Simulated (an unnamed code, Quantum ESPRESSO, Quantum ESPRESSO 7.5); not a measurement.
## Complex bands of TlBr, caesium chloride type, lattice constant set to 3.999 Å

How good a tunnel barrier is TlBr, caesium chloride type, lattice constant set to 3.999 Å?

Calculated with Quantum ESPRESSO 7.5; plane-wave DFT, LDA, GBRV ultrasoft pseudopotentials (cross-check by the unnamed code with PAW datasets).

## (1) The starting structure

Symmetry: Pm-3m, No. 221, cubic system. The conventional cell has a = 3.999 Å, b = 3.999 Å, c = 3.999 Å, α = 90.00°, β = 90.00°, γ = 90.00°. Tl has 8 Br at 3.46 Å nearest. Nearest to Br lie 8 Tl at 3.46 Å. Farther neighbours, and contacts between anions beyond the nearest, are not listed.

## (2) SCF with pw.x

pwcond needs a cell whose third axis lies along the current and stands perpendicular to the other two.

File scf.in:

```
&control
  prefix = 'scf'
  outdir = './out'
  pseudo_dir = './pseudo'
  calculation = 'scf'
  tprnfor = .true.
/
&system
  ibrav = 0
  nat = 2
  ntyp = 2
  ecutwfc = 40
  ecutrho = 200
  occupations = 'fixed'
  nbnd = 14
/
&electrons
  conv_thr = 1e-09
  mixing_beta = 0.6
  electron_maxstep = 120
/
ATOMIC_SPECIES
  Tl  204.3800  tl_lda_v1.2.uspp.F.UPF
  Br  79.9040  br_lda_v1.4.uspp.F.UPF
CELL_PARAMETERS angstrom
  3.99900000000000 0.00000000000000 0.00000000000000
  0.00000000000000 3.99900000000000 0.00000000000000
  0.00000000000000 0.00000000000000 3.99900000000000
ATOMIC_POSITIONS crystal
  Tl  0.000000000000 0.000000000000 0.000000000000
  Br  0.500000000000 0.500000000000 0.500000000000
K_POINTS automatic
  6 6 6 0 0 0
```

Run with:

```bash
$ OMP_NUM_THREADS=1 mpirun -n 2 pw.x -nk 2 -in scf.in > scf.out
```

The program printed:

```text
Program PWSCF v.7.5 starts

     Parallel version (MPI & OpenMP), running on       2 processor cores
     Number of MPI processes:                 2
     Threads/MPI process:                     1

     MPI processes distributed on     1 nodes

     Current dimensions of program PWSCF are:
     Max number of different atomic species (ntypx) = 10
     Max number of k-points (npk) =  40000
     Max angular momentum in pseudopotentials (lmaxx) =  4
     Message from routine setup:
     using ibrav=0 with symmetry is DISCOURAGED, use correct ibrav instead

     K-points division:     npool     =       2
     Subspace diagonalization in iterative solution of the eigenvalue problem:
     a serial algorithm will be used

     G-vector sticks info
     --------------------
     sticks:   dense  smooth     PW     G-vecs:    dense   smooth      PW
     Sum         901     725    221                20479    14771    2517

     Using Slab Decomposition

     bravais-lattice index     =            0
     lattice parameter (alat)  =       7.5570  a.u.
     unit-cell volume          =     431.5696 (a.u.)^3
     number of atoms/cell      =            2
     number of atomic types    =            2
     number of electrons       =        20.00
     number of Kohn-Sham states=           14
     kinetic-energy cutoff     =      40.0000  Ry
     charge density cutoff     =     200.0000  Ry
     scf convergence threshold =      1.0E-09
     mixing beta               =       0.6000
     number of iterations used =            8  plain     mixing
     Exchange-correlation=  SLA  PZ   NOGX NOGC
                           (   1   1   0   0   0   0   0)

     celldm(1)=   7.557015  celldm(2)=   0.000000  celldm(3)=   0.000000
     celldm(4)=   0.000000  celldm(5)=   0.000000  celldm(6)=   0.000000

     crystal axes: (cart. coord. in units of alat)
               a(1) = (   1.000000   0.000000   0.000000 )
               a(2) = (   0.000000   1.000000   0.000000 )
               a(3) = (   0.000000   0.000000   1.000000 )

     reciprocal axes: (cart. coord. in units 2 pi/alat)
               b(1) = (  1.000000  0.000000  0.000000 )
               b(2) = (  0.000000  1.000000  0.000000 )
               b(3) = (  0.000000  0.000000  1.000000 )

     PseudoPot. # 1 for Tl read from file:
     ./pseudo/tl_lda_v1.2.uspp.F.UPF
     Pseudo is Ultrasoft + core correction, Zval = 13.0
     Generated by new atomic code, or converted to UPF format
     Using radial grid of  899 points,  6 beta functions with:
                l(1) =   0
                l(2) =   0
                l(3) =   1
                l(4) =   1
                l(5) =   2
                l(6) =   2
     Q(r) pseudized with  6 coefficients,  rinner =    1.100   1.100   1.100
                                                       1.100   1.100

     PseudoPot. # 2 for Br read from file:
     ./pseudo/br_lda_v1.4.uspp.F.UPF
     Pseudo is Ultrasoft + core correction, Zval =  7.0
     Generated by new atomic code, or converted to UPF format
     Using radial grid of  879 points,  6 beta functions with:
                l(1) =   0
                l(2) =   0
                l(3) =   1
                l(4) =   1
                l(5) =   2
                l(6) =   2
     Q(r) pseudized with  8 coefficients,  rinner =    1.100   1.100   1.100
                                                       1.100   1.100

     atomic species   valence    mass     pseudopotential
     Tl               13.00   204.38000     Tl( 1.00)
     Br                7.00    79.90400     Br( 1.00)

     48 Sym. Ops., with inversion, found

   Cartesian axes

     site n.     atom                  positions (alat units)
         1        Tl     tau(   1) = (   0.0000000   0.0000000   0.0000000  )
         2        Br     tau(   2) = (   0.5000000   0.5000000   0.5000000  )

     number of k points=    20
                       cart. coord. in units 2pi/alat
        k(    1) = (   0.0000000   0.0000000   0.0000000), wk =   0.0092593
        k(    2) = (   0.0000000   0.0000000   0.1666667), wk =   0.0555556
        k(    3) = (   0.0000000   0.0000000   0.3333333), wk =   0.0555556
        k(    4) = (   0.0000000   0.0000000  -0.5000000), wk =   0.0277778
        k(    5) = (   0.0000000   0.1666667   0.1666667), wk =   0.1111111
        k(    6) = (   0.0000000   0.1666667   0.3333333), wk =   0.2222222
        k(    7) = (   0.0000000   0.1666667  -0.5000000), wk =   0.1111111
        k(    8) = (   0.0000000   0.3333333   0.3333333), wk =   0.1111111
        k(    9) = (   0.0000000   0.3333333  -0.5000000), wk =   0.1111111
        k(   10) = (   0.0000000  -0.5000000  -0.5000000), wk =   0.0277778
[...]
k(   20) = (  -0.5000000  -0.5000000  -0.5000000), wk =   0.0092593

     Dense  grid:    20479 G-vectors     FFT dimensions: (  36,  36,  36)

     Smooth grid:    14771 G-vectors     FFT dimensions: (  32,  32,  32)

     Estimated max dynamical RAM per process >      49.29 MB

     Estimated total dynamical RAM >      93.59 MB

     Check: negative core charge=   -0.000006

     Initial potential from superposition of free atoms

     starting charge      19.9965, renormalised to      20.0000

     negative rho (up, down):  5.054E-02 0.000E+00
     Starting wfcs are   13 randomized atomic wfcs +    1 random wfcs

     total cpu time spent up to now is        1.0 secs

     per-process dynamical memory:    45.4 Mb

     Self-consistent Calculation

     iteration #  1     ecut=    40.00 Ry     beta= 0.60
     Davidson diagonalization with overlap
     ethr =  1.00E-02,  avg # of iterations =  5.3

     Threshold (ethr) on eigenvalues was too large:
     Diagonalizing with lowered threshold

     Davidson diagonalization with overlap
     ethr =  2.53E-04,  avg # of iterations =  3.0

     negative rho (up, down):  5.029E-02 0.000E+00

     total cpu time spent up to now is        2.0 secs

     total energy              =    -191.51006995 Ry
     estimated scf accuracy    <       0.05039167 Ry

     iteration #  2     ecut=    40.00 Ry     beta= 0.60

     total energy              =    -191.52476517 Ry
     estimated scf accuracy    <       0.01215979 Ry

     iteration #  3     ecut=    40.00 Ry     beta= 0.60

     total energy              =    -191.52729015 Ry
     estimated scf accuracy    <       0.00031741 Ry

     iteration #  4     ecut=    40.00 Ry     beta= 0.60

     total energy              =    -191.52736249 Ry
     estimated scf accuracy    <       0.00001162 Ry

     iteration #  5     ecut=    40.00 Ry     beta= 0.60

     total energy              =    -191.52736600 Ry
     estimated scf accuracy    <       0.00000130 Ry

     iteration #  6     ecut=    40.00 Ry     beta= 0.60

     total energy              =    -191.52736660 Ry
     estimated scf accuracy    <       0.00000102 Ry

     iteration #  7     ecut=    40.00 Ry     beta= 0.60

     total energy              =    -191.52736672 Ry
     estimated scf accuracy    <       0.00000005 Ry

     iteration #  8     ecut=    40.00 Ry     beta= 0.60

     total energy              =    -191.52736676 Ry
     estimated scf accuracy    <       0.00000002 Ry

     iteration #  9     ecut=    40.00 Ry     beta= 0.60

     total energy              =    -191.52736676 Ry
     estimated scf accuracy    <          3.9E-09 Ry

     iteration # 10     ecut=    40.00 Ry     beta= 0.60

     End of self-consistent calculation

          k = 0.0000 0.0000 0.0000 (  1839 PWs)   bands (ev):

    -8.9422  -5.2524  -5.2524  -5.0802  -5.0802  -5.0802  -0.0284   3.5143
     3.5143   3.5143  11.6635  11.7726  11.7726  11.7726

          k = 0.0000 0.0000 0.1667 (  1839 PWs)   bands (ev):

    -8.8877  -5.2499  -5.2199  -5.0951  -5.0951  -5.0786  -0.2284   3.6301
     3.6301   3.6409   9.7798  11.4179  11.4179  11.8363

          k = 0.0000 0.0000 0.3333 (  1847 PWs)   bands (ev):

    -8.7735  -5.2448  -5.1566  -5.1250  -5.1250  -5.0760  -0.6251   3.8818
     3.8818   4.1447   7.6273  10.7132  10.7132  12.3046

          k = 0.0000 0.0000-0.5000 (  1840 PWs)   bands (ev):

    -8.7136  -5.2424  -5.1397  -5.1397  -5.1261  -5.0745  -0.8194   4.0201
     4.0201   4.7291   6.4344  10.3641  10.3641  12.6813

          k = 0.0000 0.1667 0.1667 (  1855 PWs)   bands (ev):

    -8.8392  -5.2332  -5.2007  -5.1048  -5.0953  -5.0910  -0.2809   3.0462
     3.7259   4.2266   9.2121  10.4362  11.2619  12.5852

          k = 0.0000 0.1667 0.3333 (  1852 PWs)   bands (ev):

    -8.7385  -5.2232  -5.1395  -5.1217  -5.1212  -5.0890  -0.4610   2.9708
     3.9306   4.4200   7.8092  10.1417  10.8712  13.0130

[...]
highest occupied, lowest unoccupied level (ev):     4.7291    6.4344

!    total energy              =    -191.52736676 Ry
     estimated scf accuracy    <          1.8E-11 Ry

     The total energy is the sum of the following terms:
     one-electron contribution =     -31.46437829 Ry
     hartree contribution      =      28.71508423 Ry
     xc contribution           =     -87.61601064 Ry
     ewald contribution        =    -101.16206207 Ry

     convergence has been achieved in  10 iterations

     negative rho (up, down):  4.998E-02 0.000E+00

     Forces acting on atoms (cartesian axes, Ry/au):

     atom    1 type  1   force =     0.00000000    0.00000000    0.00000000
     atom    2 type  2   force =     0.00000000    0.00000000    0.00000000

     Total force =     0.000000     Total SCF correction =     0.000000

=------------------------------------------------------------------------------=
   JOB DONE.
=------------------------------------------------------------------------------=
```

The job ended after 8 s (2 MPI ranks of Arm Neoverse N1, shared host; peak memory 0.18 GiB).

Read from the output:

- free energy: -2605.8626 eV
- valence top, on the run's zero: 4.729 eV
- conduction bottom, on the run's zero: 6.434 eV
- gap by band count: 1.705 eV

The program's own clock; routines nest. Time by routine:

```
   routine  wall time (s)  calls
     PWSCF           7.39      1
 electrons           6.29      1
   c_bands           3.95     11
   cegterg           3.58    110
     h_psi           2.59    486
  vloc_psi           2.11    486
      fftw           2.08   9920
  sum_band           1.51     11
      newd           0.83     11
  init_run           0.75      1
    hinit0           0.45      1
    calbec           0.32    636
add_vuspsi           0.23    486
     s_psi           0.22    486
```

The run needed 10 iterations to bring the estimated error under 1e-09 Ry.

(Continued in part 2 of 4.)

[Long decimals in the printed logs are rounded to 6 places.]

[Repeated lines of the later SCF iterations (solver, time, negative density, dipole) and banner, clock, host and MPI lines are left out of these logs without a mark at each place.]

[Logs are printed without paths, hosts, clocks, repeated set-up lines and the standing remarks that a program may print on its own settings, such as how far it seeks lower states.]

[Hosts, paths, dates, database ids (printed as entryN), source tags and the programs' standing remarks are cut or masked in the printed files.]

[Maps of the electrostatic potential energy from the unnamed code leave out the sawtooth potential of an applied field or a dipole correction, so their vacuum need not be flat; planar profiles and work functions include it.]
